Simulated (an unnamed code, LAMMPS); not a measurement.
# Aqueous NH4+ and HSO4-, 4.9 mol of salt per kg of water at 330 K (179 atoms): a short ab initio trajectory, part 3 of 3

Wanted: a short trajectory of aqueous NH4+ and HSO4-, 4.9 mol of salt per kg of water at 330 K (179 atoms) with its pair distributions.

unnamed code; Kohn-Sham DFT, PBE+D3(BJ), PAW (set soft_2), plane waves.

The cell: 61 O, 4 S, 110 H and 4 N. The network of contacts between molecules at the start is that of the classical potential that made the cell. The concentration wasn't checked against solubility and may exceed it. The density was typed from a rule of thumb and may lie off the real one at this temperature. The Brillouin zone is sampled at Γ only, in a cell whose shortest periodic width is 12 Å.

So far. Step 4 (Dynamics started at 330 K): Over the second half of 125 fs the temperature averages 417 K with swings of 17 K r.m.s. The conserved energy stays within 0.13 meV/atom, peak to peak. From first frame to last H has the largest mean square displacement, 0.75 Å² at the end; the farthest move is 2.82 Å. The mean temperature of 417 K lies well off the 330 K of the input: without a thermostat, the energy that the start releases heats the cell.

### Step 6. Single point at the last frame

The last frame is solved once more, with the analyses that the dynamics left out.

Contents of input.yaml:

```yaml
crystal:
  lattice:
    - [11.956, 0.0, 0.0]
    - [0.0, 11.956, 0.0]
    - [0.0, 0.0, 11.956]
  atoms:
    - { symbol: O, position: [0.40455, 0.82854, 0.29824] }
    - { symbol: S, position: [0.48749, 0.77268, 0.38214] }
    - { symbol: O, position: [0.5661, 0.71427, 0.29992] }
    - { symbol: O, position: [0.41983, 0.68355, 0.44142] }
    - { symbol: O, position: [0.51931, 0.86606, 0.45627] }
    - { symbol: H, position: [0.33581, 0.8762, 0.3348] }
    - { symbol: O, position: [0.28275, 0.78863, 0.803] }
    - { symbol: S, position: [0.38265, 0.85823, 0.85223] }
    - { symbol: O, position: [0.41598, 0.80673, 0.96501] }
    - { symbol: O, position: [0.33463, 0.97486, 0.86532] }
    - { symbol: O, position: [0.46611, 0.84763, 0.76167] }
    - { symbol: H, position: [0.28423, 0.77673, 0.71687] }
    - { symbol: O, position: [0.11819, 0.99873, 0.85601] }
    - { symbol: S, position: [0.07254, 0.09415, 0.77568] }
    - { symbol: O, position: [0.97866, 0.13576, 0.84267] }
    - { symbol: O, position: [0.02895, 0.03111, 0.67722] }
    - { symbol: O, position: [0.16838, 0.16132, 0.74995] }
    - { symbol: H, position: [0.20891, 0.99871, 0.84698] }
    - { symbol: O, position: [0.10033, 0.8323, 0.21523] }
    - { symbol: S, position: [0.11007, 0.85884, 0.34564] }
    - { symbol: O, position: [0.01031, 0.93228, 0.38083] }
    - { symbol: O, position: [0.22066, 0.92801, 0.34523] }
    - { symbol: O, position: [0.11556, 0.75435, 0.41501] }
    - { symbol: H, position: [0.17239, 0.86328, 0.16724] }
    - { symbol: "N", position: [0.00809, 0.78933, 0.9478] }
    - { symbol: H, position: [0.0584, 0.72472, 0.96096] }
    - { symbol: H, position: [0.98128, 0.81816, 0.02661] }
    - { symbol: H, position: [0.94064, 0.74616, 0.91114] }
    - { symbol: H, position: [0.04125, 0.85236, 0.89579] }
    - { symbol: "N", position: [0.80578, 0.48909, 0.49882] }
    - { symbol: H, position: [0.89139, 0.49202, 0.51451] }
    - { symbol: H, position: [0.77214, 0.42076, 0.4606] }
    [... 141 atom lines left out ...]
    - { symbol: O, position: [0.44604, 0.10339, 0.37372] }
    - { symbol: H, position: [0.38503, 0.12385, 0.41819] }
    - { symbol: H, position: [0.44705, 0.0232, 0.38382] }
    - { symbol: O, position: [0.86295, 0.72547, 0.14708] }
    - { symbol: H, position: [0.78376, 0.75401, 0.13205] }
    - { symbol: H, position: [0.90317, 0.79569, 0.17067] }
kpoints:
  mp_grid: { grid: [1, 1, 1] }
hamiltonian:
  xc: pbe
  dispersion: d3bj
scf:
  occupations: { method: fixed }
output:
  forces: true
  stress: true
  populations: true
  dos:
    method: { smearing: { sigma: 0.08 } }
    de: 0.1
    projected: { site_lists: { H: [H], "N": ["N"], O: [O], S: [S] } }
  eigenvalues: true
  write_density: true
  write_potential: true
  volumetric_format: npy
  elf: true
```

Run with:

```sh
$ dft run input.yaml --threads 4 --pin off --max-ram 8192MiB --backend cpu --events-out ev --progress --plain --runs-dir out
```

Numbers of over 12 decimals in the logs are rounded to 6 here.

Log:

```text
[...]
Crystal: 179 atoms, lattice volume = 1709.062 Å³
Basis set: ecut = 420 eV, 33371 PW (Γ), exchange–correlation on 160×160×160 points (8 copies of the dense FFT grid, shifted against one another)
Bands: 439, of which v1, the nominal top of the filled ones, is band 260 counted from 1 (259 counted from 0)
Symmetry: 1 space group operations
[...]
k-points: 1
[...]
SCF iter   1: F=—  HF=-41525.351080 eV  |F-HF|=—  |Δ(HF+E_count)|=         —  Δρ=3.35e-3  dr2=2.72e-1  ethr=1.77e-3  ⟨swp⟩=4.0  Hψ=1671  notcnv=0  defer=175
[...]
SCF iter  10: F=-41525.186948 eV  HF=-41525.186948 eV  |F-HF|=2.32e-9  |Δ(HF+E_count)|=   3.50e-8  Δρ=1.30e-6  dr2=2.50e-8  ethr=1.92e-11  ⟨swp⟩=22.0  Hψ=4220  notcnv=0
SCF 1 converged in 10 iterations: F = -41525.186948 eV  dr2 = 2.50e-8
[...]
WARN: The input density's exchange-correlation potential varies sharply where the density is thin. Do not read a vacuum level from v_tot or v_xc, or from such a field of the output density. On a cell that repeats whose density bears no net charge and no dipole along the vacuum's axis use v_es (v_loc + v_h of the components); [...]
SCF converged after 10 iterations
Free energy (F): -41525.186948 eV
[...]
Internal energy: -41525.186948 eV  (E = F + TS)
E sigma→0 (E₀):  -41525.186948 eV
Fermi energy:    -1.382203 eV
[...]
--- Forces (eV/Å), atoms counted from 1 ---
  atom   1  O     -1.36890431     1.06567924    -0.30500995
  atom   2  S     -1.61612590    -1.24190331    -0.92207014
  atom   3  O     -0.53489147     1.49901306     1.57472124
  atom   4  O      0.79837338     0.70814448    -0.12208907
  atom   5  O      1.27661272    -0.80818353    -0.09138304
  atom   6  H      0.65923564    -1.19840654    -0.63547676
  atom   7  O     -0.79385804    -0.58734228     0.73930782
  atom   8  S      0.00281041    -0.01010392     0.73672091
  atom   9  O     -1.04487631     1.10958352    -2.39892684
  atom  10  O      0.92795960    -0.78705006    -0.06539469
  atom  11  O      0.34998779     0.18820576     0.74332837
  atom  12  H     -0.36460473     0.36938314    -0.11987807
  atom  13  O      2.20705520    -0.16970135     0.15317397
  atom  14  S     -0.74567507    -3.31237082    -0.60897581
[...]
atom 178  H      1.12976269    -0.39531821     0.01969899
  atom 179  H     -0.55462201    -0.98361399    -0.38978736
  max |Σ_I F_I| component: 4.45e-5 eV/Å
--- Stress (GPa, compression-positive) ---
        0.028405       0.139298      -0.414712
        0.139298      -0.131896       0.049625
       -0.414712       0.049625       0.198746
  P = ⅓ Tr σ = 0.0318 GPa (0.318 kbar)
--- Band table (eV) ---
[...]
--- Löwdin populations: 179 sites ---
  site symbol       q [e]
     0      O      6.6866
     1      S      3.6095
     2      O      6.7316
[...]
178      H      0.6289
  spilling = 0.013497 (of n_electrons = 520.000000)
```

Run time: 28 s. Hardware: 4 threads of Arm Neoverse V2, shared host; peak memory 2.3 GiB; 1.8 min of CPU time.

The program notes that the exchange-correlation potential is rough where the density is thin.

The run gave:

- free energy: -41525.1869 eV
- free energy per atom: -231.9843 eV/atom
- SCF cycles: 10
- pressure: 0.03175 GPa
- r.m.s. force component: 0.8967 eV/Å
- longest force: 3.92 eV/Å
- Fermi energy: -1.382 eV
- gap (highest filled to lowest empty level): 4.274 eV
- spilling of the projection: 0.0135

Neighbours are counted within 1.21 Å (H-O), 1.27 Å (H-N), 2.02 Å (O-S), the cutoffs taken from the dynamics.

Length of the force by element and coordination:

```tsv
element	coordination	atoms	mean length of the force (eV/Å)	spread	least	most
H	all	110	1.10	0.555	0.279	2.63
N	all	4	2.61	0.776	1.90	3.92
O	all	61	1.75	0.681	0.274	2.99
O	1	12	1.70	0.69	0.666	2.90
O	2	49	1.76	0.678	0.274	2.99
S	all	4	2.09	0.965	0.737	3.45
```

Löwdin charges by element and coordination (they lack the spilled electrons, 0.039 e an atom on average):

```tsv
element	coordination	atoms	mean charge (e)	spread	least	most
H	all	110	0.387	0.0196	0.329	0.424
N	all	4	-0.507	0.0099	-0.518	-0.496
O	all	61	-0.706	0.0364	-0.807	-0.630
O	1	12	-0.755	0.0208	-0.807	-0.723
O	2	49	-0.694	0.0283	-0.772	-0.630
S	all	4	2.40	0.048	2.33	2.47
```

States in the cell by windows of 1 eV, zero at the Fermi level; the larger projections on atomic orbitals stand beside the total:

```tsv
from (eV)	to (eV)	total	O p	H s	O s	N p
-18	-17	19.2	0.4	4.9	9.0	0.0
-17	-16	0.7	0.0	0.2	0.0	0.0
-16	-11	0.0	0.0	0.0	0.0	0.0
-11	-10	2.0	0.9	0.3	0.5	0.0
-10	-9	5.0	2.3	0.6	1.3	0.0
-9	-8	4.9	3.1	1.1	0.4	0.0
-8	-7	45.7	25.2	12.3	0.8	5.6
-7	-6	65.1	35.7	17.1	1.3	8.9
-6	-5	24.2	15.3	3.1	2.4	0.9
-5	-4	16.1	12.3	1.3	1.8	0.1
-4	-3	40.2	32.5	2.7	3.9	0.3
-3	-2	59.7	52.6	1.8	3.2	0.5
-2	-1	61.1	58.6	0.5	0.7	0.3
-1	0	63.9	62.6	0.3	0.2	0.3
0	1	2.0	1.9	0.0	0.0	0.0
1	4	0.0	0.0	0.0	0.0	0.0
4	5	2.0	0.1	1.2	0.4	0.0
```

The curve was stored every 0.100 eV, coarse against its broadening of 0.08 eV, so these counts are rough.

With fixed occupations the program's Fermi level is the highest filled level; weight inside the gap is the broadening of levels at its edges.

Between -23 and -18 eV lie 110 more states.

The levels nearest the highest filled one (over half full), pooled over k-points and spins:

```tsv
level less the highest filled one (eV)	occupation
-0.222	2
-0.194	2
-0.176	2
-0.114	2
-0.0213	2
0	2
4.27	0
5.40	0
5.60	0
5.71	0
5.76	0
5.86	0
```

Electrostatic potential energy in the bc plane at fractional x = 0.102, with atoms of O and S and H within 0.2 Å of it. With pseudopotentials it is smooth inside the atoms' cores, unlike the true potential.

Values in eV, 13 rows by 16 columns, each cell a mean:
```
  5   4   4   5   5   5   5   6   6   5   3   0   1   3   4   5
-26  -3   1   5   5   6   6   6   6   6   5   4   3   2   3 -17
-23 -36 -20   3   5   6   6   6   6   6   5   5   5   5   5  -5
 -5 -23 -11   3   5   5   5   6   6   6   6   6   6   5   5   5
  5   4   4   5   5   5   5   6   6   6   6   6   6   5   5   6
  6   5   4   4   5   5   6   6   6   6   6   5   4   4   5   5
  5   4   4   3   4   3   5   3  -6   0   3   2  -1   3   4   5
  4   4   4   3 -14 -11   2 -18 -12  -2   1 -19 -36 -19 -13   2
  1 -13 -19  -4  -2   1   4   3   3   3   4   2 -12 -37 -33  -2
  2  -6 -32 -10   4   4   5   5   5   4   4   5  -5 -31 -11   2
  4   3 -14  -1   3   4   4   4   5   5   5   6  -5 -28  -4   5
  5   1 -25 -15   1   1  -9   3   5   5   5   5   5   4   4   5
  5   1 -19  -8   3   1 -11   3   6   2   2   4   4   4   5   5
```
Columns run along b (12.0 Å; values clipped at the 3rd and 97th percentile), rows up along c (12.0 Å). Atoms in or near the plane, at fractional coordinates: O at (0.00, 0.86), O at (0.83, 0.22), S at (0.86, 0.35), O at (0.75, 0.42), H at (0.30, 0.39), O at (0.16, 0.29), H at (0.16, 0.21), H at (0.48, 0.42), H at (0.39, 0.07), O at (0.16, 0.08).

Valence density in the bc plane at fractional x = 0.102, with atoms of O and S and H within 0.2 Å of it. It is the smooth field of the valence electrons, not physical close to the nuclei.

Values in e/Å³, 13 rows by 16 columns, each cell a mean:
```
0.2 0.1 0.1 0.0 0.0 0.0 0.0 0.0 0.1 0.3 0.3 0.2 0.2 0.1 0.0 0.1
3.3 0.5 0.1 0.0 0.0 0.0 0.0 0.0 0.0 0.0 0.0 0.0 0.1 0.1 0.2 2.3
1.8 1.0 0.9 0.2 0.0 0.0 0.0 0.0 0.0 0.0 0.0 0.0 0.0 0.0 0.1 1.0
0.5 0.8 0.9 0.3 0.0 0.0 0.0 0.0 0.0 0.0 0.0 0.0 0.0 0.0 0.0 0.1
0.3 0.2 0.1 0.0 0.0 0.0 0.0 0.0 0.0 0.0 0.0 0.0 0.1 0.1 0.0 0.1
0.0 0.0 0.0 0.0 0.0 0.0 0.0 0.0 0.1 0.0 0.0 0.0 0.1 0.0 0.0 0.0
0.0 0.0 0.0 0.0 0.1 0.3 0.2 0.2 1.1 0.5 0.1 0.3 0.6 0.1 0.0 0.0
0.0 0.0 0.1 0.1 0.6 1.0 0.3 0.6 1.0 0.5 0.2 2.2 4.3 1.0 0.5 0.2
0.1 0.8 2.4 0.9 0.2 0.2 0.1 0.1 0.1 0.1 0.1 0.3 0.9 0.9 0.8 0.3
0.1 0.7 3.6 1.2 0.0 0.0 0.0 0.0 0.0 0.0 0.0 0.0 0.8 3.0 0.9 0.1
0.0 0.1 0.6 0.2 0.0 0.0 0.0 0.0 0.0 0.0 0.0 0.0 1.0 3.7 0.8 0.0
0.0 0.4 3.4 1.7 0.1 0.1 0.6 0.3 0.1 0.1 0.0 0.0 0.0 0.1 0.1 0.0
0.0 0.3 2.4 1.3 0.1 0.1 0.8 0.4 0.1 0.5 0.5 0.1 0.0 0.0 0.0 0.0
```
Columns run along b (12.0 Å), rows up along c (12.0 Å). Atoms in or near the plane, at fractional coordinates: O at (0.00, 0.86), O at (0.83, 0.22), S at (0.86, 0.35), O at (0.75, 0.42), H at (0.30, 0.39), O at (0.16, 0.29), H at (0.16, 0.21), H at (0.48, 0.42), H at (0.39, 0.07), O at (0.16, 0.08).

Mean Löwdin charges: H +0.39, N -0.51, O -0.71, S +2.40 e (they miss 1.3 % of the electrons, so they add up to more than the cell's charge). The largest share in the top eV of filled states is O p (99 % of the projected weight), and in the lowest eV of empty states H s (64 % of the projected weight).

A closer look about N35, which bears the longest force: 10 atoms, nearest first, numbered in the order of the input, with positions taken from that point.

```tsv
atom	x	y	z	distance (Å)	bonds	Löwdin charge (e)	Fx	Fy	Fz (eV/Å)
N35	0.00	0.00	0.00	0.00	4	-0.50	-0.97	2.58	-2.79
H38	-0.32	-0.44	0.83	0.99	1	0.38	-0.59	-0.99	1.40
H37	0.81	-0.49	-0.38	1.02	1	0.35	0.37	-0.61	0.23
H39	0.29	1.05	0.21	1.11	1	0.34	-0.79	-1.22	-0.58
H36	-0.79	-0.02	-0.78	1.11	1	0.34	1.40	0.22	1.67
O162	0.66	2.69	0.41	2.80	2	-0.66	1.04	-0.20	0.40
H134	2.91	0.27	-0.72	3.01	1	0.41	0.54	-0.28	-0.77
O165	2.14	-2.10	0.47	3.03	2	-0.77	-0.10	0.09	-0.82
H163	1.65	2.53	0.37	3.05	1	0.40	-0.60	0.41	-0.01
O75	-2.19	-0.27	-2.25	3.15	2	-0.67	1.24	0.00	0.66
```

The column of bonds counts only the pairs H-O within 1.21 Å, H-N within 1.27 Å, O-S within 2.02 Å; other neighbours, such as metal atoms beside each other in a compound, aren't counted, and periodic images can show an atom twice.

### Step 7. Outcome

| Item | Value |
| --- | --- |
| mean temperature, second half | 417.3 K |
| temperature swing, second half | 16.71 K |
| slope of the conserved energy against time, by least squares | -0.0373 meV/atom/ps |
| free energy per atom | -231.9843 eV/atom |
| pressure | 0.03175 GPa |
| r.m.s. force component | 0.8967 eV/Å |
| gap (highest filled to lowest empty level) | 4.274 eV |
| wall time of the 3 DFT runs | 35 min |

Over the second half of 125 fs the temperature averages 417 K with swings of 17 K r.m.s. The conserved energy stays within 0.13 meV/atom, peak to peak. The mean temperature of 417 K lies well off the 330 K of the input: without a thermostat, the energy that the start releases heats the cell. The run spans 0.12 ps, too short for its means to be equilibrium values. With the cutoffs above, all H atoms have 1, all N atoms have 4, 80 % of O atoms have 2 and all S atoms have 4 bonded neighbours. The 45 water molecules hold 2.31 hydrogen bonds each to other water on average, with a mean O–O distance of 2.87 Å. Filled and empty levels are parted by 4.27 eV (at Γ alone); a semilocal functional tends to put such gaps too low. In a disordered cell it changes from sample to sample and from frame to frame.

Caveats: The network of contacts between molecules at the start is that of the classical potential that made the cell; DFT moved the atoms only locally, and no bond changed. The pressure of a single frame lacks the kinetic term, about 0.60 GPa here.

[Logs are printed without paths, hosts, clocks, repeated set-up lines and the standing remarks that a program may print on its own settings, such as how far it seeks lower states.]

[Hosts, paths, dates, database ids (printed as entryN), source tags and the programs' standing remarks are cut or masked in the printed files.]
